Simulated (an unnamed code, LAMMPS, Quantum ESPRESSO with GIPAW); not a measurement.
# P4Si3Ca10O26: from melt to NMR spectrum, part 2 of 3

LAMMPS, the unnamed code and Quantum ESPRESSO with GIPAW; PBE.

So far: A classical quench; Relaxing the model.

## 3. Electric field gradients

Quadrupolar couplings follow from the ground-state density, with its shape near the nuclei restored by PAW, so they come from a single point.

This step: DFT, PBE, plane waves, PAW, scalar-relativistic, field gradients; PAW set soft_1, on the relaxed atoms.

input.yaml reads:

```yaml
crystal:
  lattice:
    - [8.90135592, 0.09943652, 0.26144457]
    - [0.09943652, 8.09618293, 0.43652989]
    - [0.26144457, 0.43652989, 8.55025625]
  atoms:
    - { symbol: P, position: [0.17443095, 0.93956255, 0.36685697] }
    - { symbol: P, position: [0.78256651, 0.82428334, 0.04846028] }
[... 35 atom lines left out ...]
    - { symbol: O, position: [0.61961592, 0.26692874, 0.08021844] }
    - { symbol: O, position: [0.84874266, 0.97334783, 0.63940447] }
    - { symbol: O, position: [0.03150414, 0.33372558, 0.00541653] }
    - { symbol: O, position: [0.41969388, 0.27845375, 0.40462292] }
    - { symbol: O, position: [0.56401576, 0.86802274, 0.63008788] }
    - { symbol: O, position: [0.12908044, 0.24131925, 0.74286902] }
  symmetry: { detect: false }
kpoints:
  mp_grid: { grid: [2, 2, 2] }
scf:
  occupations: { method: fixed }
hamiltonian:
  xc: pbe
  pseudopotentials: { kind: paw, frozen_core: stored, paw: { folder: soft_1 } }
output:
  forces: true
  stress: true
  efg: { quadrupole_moments_barn: { Ca: -0.0408, O: -0.02558 } }
  write_density: true
  write_potential: true
  elf: true
  volumetric_format: npy
```

Started as:

```console
> dft run input.yaml --threads 4 --pin off --max-ram 14336MiB --backend cpu --events-out ev --progress --plain --runs-dir out
```

The program printed:

```text
[... set-up, SCF cycles and energies left out ...]
--- PAW observables at the nuclei: V_zz in 10²¹ V/m², potentials from the cell's mean, atoms counted from 1 ---
  atom   1  P  V_zz =    -2.624023   η = 0.1209   by run symmetry: not_imposed
            electrostatic potential = -1489.209918 V   contact ρ = none
  atom   2  P  V_zz =    +3.833485   η = 0.0255   by run symmetry: not_imposed
            electrostatic potential = -1488.827556 V   contact ρ = none
  atom   3  P  V_zz =    -1.686025   η = 0.7251   by run symmetry: not_imposed
            electrostatic potential = -1489.458077 V   contact ρ = none
  atom   4  P  V_zz =    -1.728039   η = 0.6998   by run symmetry: not_imposed
            electrostatic potential = -1489.072869 V   contact ρ = none
  atom   5  Si V_zz =    +2.811956   η = 0.7449   by run symmetry: not_imposed
            electrostatic potential = -1357.343790 V   contact ρ = none
  atom   6  Si V_zz =    +4.293109   η = 0.3575   by run symmetry: not_imposed
            electrostatic potential = -1356.987633 V   contact ρ = none
  atom   7  Si V_zz =    -2.368585   η = 0.2956   by run symmetry: not_imposed
            electrostatic potential = -1355.823775 V   contact ρ = none
  atom   8  Ca V_zz =    -6.334212   η = 0.7655   by run symmetry: not_imposed   C_q = +6.2490 MHz
            electrostatic potential = -2213.750853 V   contact ρ = none
  atom   9  Ca V_zz =    -3.769037   η = 0.9992   by run symmetry: not_imposed   C_q = +3.7183 MHz
            electrostatic potential = -2213.552087 V   contact ρ = none
  atom  10  Ca V_zz =    +3.239765   η = 0.6366   by run symmetry: not_imposed   C_q = -3.1962 MHz
            electrostatic potential = -2213.070706 V   contact ρ = none
  atom  11  Ca V_zz =    +4.197933   η = 0.9267   by run symmetry: not_imposed   C_q = -4.1414 MHz
            electrostatic potential = -2212.848854 V   contact ρ = none
  atom  12  Ca V_zz =    -2.907906   η = 0.4806   by run symmetry: not_imposed   C_q = +2.8688 MHz
            electrostatic potential = -2214.006258 V   contact ρ = none
  atom  13  Ca V_zz =    +5.946146   η = 0.9019   by run symmetry: not_imposed   C_q = -5.8661 MHz
            electrostatic potential = -2213.387557 V   contact ρ = none
  atom  14  Ca V_zz =    -3.974210   η = 0.9589   by run symmetry: not_imposed   C_q = +3.9207 MHz
            electrostatic potential = -2213.663384 V   contact ρ = none
  atom  15  Ca V_zz =    -2.841694   η = 0.9655   by run symmetry: not_imposed   C_q = +2.8034 MHz
            electrostatic potential = -2213.892830 V   contact ρ = none
  atom  16  Ca V_zz =    -5.058253   η = 0.6403   by run symmetry: not_imposed   C_q = +4.9902 MHz
            electrostatic potential = -2214.034220 V   contact ρ = none
  atom  17  Ca V_zz =    +3.686329   η = 0.4896   by run symmetry: not_imposed   C_q = -3.6367 MHz
            electrostatic potential = -2213.478033 V   contact ρ = none
  atom  18  O  V_zz =    +9.126734   η = 0.1029   by run symmetry: not_imposed   C_q = -5.6451 MHz
            electrostatic potential = -620.951759 V   contact ρ = none
  atom  19  O  V_zz =    +9.404713   η = 0.2817   by run symmetry: not_imposed   C_q = -5.8170 MHz
            electrostatic potential = -620.723310 V   contact ρ = none
  atom  20  O  V_zz =    +9.031347   η = 0.1516   by run symmetry: not_imposed   C_q = -5.5861 MHz
            electrostatic potential = -621.173088 V   contact ρ = none
  atom  21  O  V_zz =    +5.892161   η = 0.1252   by run symmetry: not_imposed   C_q = -3.6444 MHz
            electrostatic potential = -620.925747 V   contact ρ = none
  atom  22  O  V_zz =    +9.442356   η = 0.3050   by run symmetry: not_imposed   C_q = -5.8403 MHz
            electrostatic potential = -620.926615 V   contact ρ = none
  atom  23  O  V_zz =   +10.030672   η = 0.5281   by run symmetry: not_imposed   C_q = -6.2042 MHz
            electrostatic potential = -620.219385 V   contact ρ = none
  atom  24  O  V_zz =    +5.584253   η = 0.1566   by run symmetry: not_imposed   C_q = -3.4540 MHz
            electrostatic potential = -621.495872 V   contact ρ = none
  atom  25  O  V_zz =    +9.155637   η = 0.1010   by run symmetry: not_imposed   C_q = -5.6630 MHz
[...]
atom  26  O  V_zz =    +8.804875   η = 0.2598   by run symmetry: not_imposed   C_q = -5.4460 MHz
[...]
atom  27  O  V_zz =    +9.991564   η = 0.0721   by run symmetry: not_imposed   C_q = -6.1800 MHz
[...]
atom  28  O  V_zz =    -1.715514   η = 0.5976   by run symmetry: not_imposed   C_q = +1.0611 MHz
[...]
atom  29  O  V_zz =    +5.047714   η = 0.1521   by run symmetry: not_imposed   C_q = -3.1221 MHz
[...]
atom  30  O  V_zz =    +8.391952   η = 0.4901   by run symmetry: not_imposed   C_q = -5.1906 MHz
[...]
atom  31  O  V_zz =   +12.520853   η = 0.2861   by run symmetry: not_imposed   C_q = -7.7444 MHz
[...]
atom  32  O  V_zz =    +5.131879   η = 0.2781   by run symmetry: not_imposed   C_q = -3.1742 MHz
[...]
atom  33  O  V_zz =    +8.884676   η = 0.1729   by run symmetry: not_imposed   C_q = -5.4954 MHz
[...]
atom  34  O  V_zz =    +8.198429   η = 0.1548   by run symmetry: not_imposed   C_q = -5.0709 MHz
[...]
atom  35  O  V_zz =    +9.607382   η = 0.4325   by run symmetry: not_imposed   C_q = -5.9424 MHz
[...]
atom  36  O  V_zz =    +9.490601   η = 0.2731   by run symmetry: not_imposed   C_q = -5.8701 MHz
            electrostatic potential = -621.000142 V   contact ρ = none
  atom  37  O  V_zz =    +9.278439   η = 0.1552   by run symmetry: not_imposed   C_q = -5.7389 MHz
            electrostatic potential = -620.822899 V   contact ρ = none
  atom  38  O  V_zz =    +9.015172   η = 0.2683   by run symmetry: not_imposed   C_q = -5.5761 MHz
            electrostatic potential = -621.208506 V   contact ρ = none
  atom  39  O  V_zz =    +5.684683   η = 0.4203   by run symmetry: not_imposed   C_q = -3.5161 MHz
            electrostatic potential = -621.920643 V   contact ρ = none
  atom  40  O  V_zz =    +9.740135   η = 0.0676   by run symmetry: not_imposed   C_q = -6.0245 MHz
            electrostatic potential = -620.538151 V   contact ρ = none
  atom  41  O  V_zz =    +3.644275   η = 0.3777   by run symmetry: not_imposed   C_q = -2.2541 MHz
            electrostatic potential = -621.705040 V   contact ρ = none
  atom  42  O  V_zz =    +5.335185   η = 0.7039   by run symmetry: not_imposed   C_q = -3.2999 MHz
            electrostatic potential = -621.784690 V   contact ρ = none
  atom  43  O  V_zz =    +8.653888   η = 0.1372   by run symmetry: not_imposed   C_q = -5.3526 MHz
            electrostatic potential = -620.571708 V   contact ρ = none
--- Band table (eV; the first three rows and the last of 8) ---
[...]
```

Run time: 40 s. Hardware: 4 threads of Arm Neoverse V1, shared host; peak memory 2.5 GiB; 2.6 min of CPU time.

The largest coupling is 7.7 MHz, on O31 (bridging P-O-Si).

## 4. The SCF step for GIPAW

gipaw.x reads the ground state of pw.x, so the SCF is repeated there with files that carry the core reconstruction and a tight threshold. One k-point at (¼, ¼, ¼) stands for the zone, which converges faster than Γ at the same cost.

A patched development version of Quantum ESPRESSO. The PAW files were made with ld1.x from the pslibrary 1.0.0 recipes, with GIPAW reconstruction switched on.

scf.in reads:

```
&control
  calculation = 'scf'
  prefix = 'x'
  outdir = './tmp/'
  pseudo_dir = './'
/
&system
  ibrav = 0
  nat = 43
  ntyp = 4
  ecutwfc = 50
  ecutrho = 330
  nbnd = 144
  nosym = .true.
/
&electrons
  conv_thr = 1.0d-09
  mixing_beta = 0.7
  electron_maxstep = 100
/
ATOMIC_SPECIES
  P 30.974 P.pbe-n-kjpaw_psl.1.0.0-gipaw.UPF
  Si 28.085 Si.pbe-n-kjpaw_psl.1.0.0-gipaw.UPF
  Ca 40.078 Ca.pbe-spn-kjpaw_psl.1.0.0-gipaw.UPF
  O 15.999 O.pbe-n-kjpaw_psl.1.0.0-gipaw.UPF
CELL_PARAMETERS angstrom
  8.90135592 0.09943652 0.26144457
  0.09943652 8.09618293 0.43652989
  0.26144457 0.43652989 8.55025625
ATOMIC_POSITIONS crystal
  P 0.17443095 0.93956255 0.36685697
  P 0.78256651 0.82428334 0.04846028
  P 0.49196202 0.31495985 0.96799949
  P 0.04813593 0.38972498 0.82339230
  Si 0.48505513 0.46687388 0.39328427
  Si 0.72501645 0.90357862 0.53229417
  Si 0.81691922 0.58486042 0.34837575
  Ca 0.01022372 0.79944352 0.75427931
  Ca 0.66609348 0.56090081 0.73889830
  Ca 0.83777962 0.21727661 0.18175264
  Ca 0.19891191 0.37741221 0.25033284
  Ca 0.49773049 0.06576553 0.25620657
  Ca 0.93484656 0.21905443 0.56446055
  Ca 0.39338912 0.11203743 0.65611270
  Ca 0.14652537 0.06349930 0.98646583
  Ca 0.33151795 0.72337385 0.62514876
  Ca 0.39367516 0.73959034 0.04378389
  O 0.13790110 0.54988502 0.78942983
  O 0.22715500 0.89775906 0.19801143
  O 0.09783688 0.80031460 0.47526954
  O 0.94790009 0.44002806 0.36320038
  O 0.47493630 0.50797737 0.93790239
  O 0.78461437 0.70292475 0.49476882
  O 0.71873316 0.03643173 0.37476923
  O 0.08060207 0.10871551 0.34326683
  O 0.66642961 0.47796370 0.32268862
  O 0.61659173 0.86591959 0.09469604
  O 0.25277575 0.88815561 0.82819117
  O 0.37151311 0.57502032 0.27591822
  O 0.52964703 0.24818811 0.80951410
  O 0.85686040 0.71268891 0.18981087
  O 0.48785105 0.52616577 0.56712388
  O 0.34606667 0.23551466 0.05596113
  O 0.32114033 0.97018934 0.44965934
  O 0.88677931 0.97693969 0.01997670
  O 0.79567660 0.71893078 0.90874788
  O 0.89091107 0.40871585 0.75167570
  O 0.61961592 0.26692874 0.08021844
  O 0.84874266 0.97334783 0.63940447
  O 0.03150414 0.33372558 0.00541653
  O 0.41969388 0.27845375 0.40462292
  O 0.56401576 0.86802274 0.63008788
  O 0.12908044 0.24131925 0.74286902
K_POINTS crystal
  1
  0.25 0.25 0.25 1
```

Started as:

```console
> mpirun -np 4 pw.x -in scf.in > scf.out
```

The program printed:

```text
bravais-lattice index     =            0
     lattice parameter (alat)  =      16.8294  a.u.
     unit-cell volume          =    4142.6669 (a.u.)^3
     number of atoms/cell      =           43
     number of atomic types    =            4
     number of electrons       =       288.00
     number of Kohn-Sham states=          144
     kinetic-energy cutoff     =      50.0000  Ry
     charge density cutoff     =     330.0000  Ry
     scf convergence threshold =      1.0E-09
     mixing beta               =       0.7000
     number of iterations used =            8  plain     mixing
     Exchange-correlation= SLA-PW-PBX-PBC
                           (   1   4   3   4   0   0   0)
[...]
P                 5.00    30.97400     P ( 1.00)
     Si                4.00    28.08500     Si( 1.00)
     Ca               10.00    40.07800     Ca( 1.00)
     O                 6.00    15.99900     O ( 1.00)

     No symmetry found
[...]
number of k points=     1
[...]
Dense  grid:   419415 G-vectors     FFT dimensions: ( 100,  90,  96)

     Smooth grid:   197873 G-vectors     FFT dimensions: (  75,  72,  75)

     Check: negative core charge=   -0.000004

     Initial potential from superposition of free atoms

     starting charge     287.9491, renormalised to     288.0000
     Starting wfcs are  212 randomized atomic wfcs

     Self-consistent Calculation

     iteration #  1     ecut=    50.00 Ry     beta= 0.70
     Davidson diagonalization with overlap
     ethr =  1.00E-02,  avg # of iterations =  2.0

     total energy              =   -2775.27978654 Ry
     estimated scf accuracy    <      15.03725182 Ry

     iteration #  2     ecut=    50.00 Ry     beta= 0.70
     Davidson diagonalization with overlap
     ethr =  5.22E-03,  avg # of iterations = 12.0

     total energy              =   -2782.57611208 Ry
     estimated scf accuracy    <      19.46650396 Ry

     iteration #  3     ecut=    50.00 Ry     beta= 0.70
     Davidson diagonalization with overlap
     ethr =  5.22E-03,  avg # of iterations =  3.0

     total energy              =   -2780.41651656 Ry
     estimated scf accuracy    <       5.64565495 Ry

     iteration #  4     ecut=    50.00 Ry     beta= 0.70
     Davidson diagonalization with overlap
     ethr =  1.96E-03,  avg # of iterations = 10.0

     total energy              =   -2787.00018708 Ry
     estimated scf accuracy    <       5.84827033 Ry

     iteration #  5     ecut=    50.00 Ry     beta= 0.70
     Davidson diagonalization with overlap
     ethr =  1.96E-03,  avg # of iterations =  1.0

     total energy              =   -2785.47633746 Ry
     estimated scf accuracy    <       4.53793223 Ry

     iteration #  6     ecut=    50.00 Ry     beta= 0.70
     Davidson diagonalization with overlap
     ethr =  1.58E-03,  avg # of iterations =  5.0

     total energy              =   -2785.89406461 Ry
     estimated scf accuracy    <       1.03836123 Ry

[...]
total energy              =   -2785.98307844 Ry
[...]
iteration # 33     ecut=    50.00 Ry     beta= 0.70
     Davidson diagonalization with overlap
     ethr =  2.71E-12,  avg # of iterations =  7.0

     total energy              =   -2785.98307845 Ry
     estimated scf accuracy    <          1.0E-09 Ry

     iteration # 34     ecut=    50.00 Ry     beta= 0.70
     Davidson diagonalization with overlap
     ethr =  3.49E-13,  avg # of iterations =  8.0

     total energy              =   -2785.98307845 Ry
     estimated scf accuracy    <          1.5E-09 Ry

     iteration # 35     ecut=    50.00 Ry     beta= 0.70
     Davidson diagonalization with overlap
     ethr =  3.49E-13,  avg # of iterations =  4.0

     End of self-consistent calculation
     [one-electron energies left out]

!    total energy              =   -2785.98307845 Ry
     total all-electron energy =    -22003.403673 Ry
     estimated scf accuracy    <          4.0E-10 Ry

     The total energy is the sum of the following terms:
     one-electron contribution =    -686.79592005 Ry
     hartree contribution      =     493.22169383 Ry
     xc contribution           =    -356.01163366 Ry
     ewald contribution        =   -1112.80724127 Ry
     one-center paw contrib.   =   -1123.58997729 Ry

     convergence has been achieved in  35 iterations
[...]
JOB DONE.
```

(Continued in part 3 of 3.)

[Banner, clock, file and message-heading lines were taken out of the pw.x and gipaw.x logs.]

[Logs are printed without paths, hosts, clocks, repeated set-up lines and the standing remarks that a program may print on its own settings, such as how far it seeks lower states.]

[Hosts, paths, dates, database ids (printed as entryN), source tags and the programs' standing remarks are cut or masked in the printed files.]

[Where a shifted k mesh is named, it is that of the shielding runs; field gradients and relaxations by the unnamed code can have run on the unshifted mesh.]

[This study's Quantum ESPRESSO runs used a patched development version (8.0dev).]
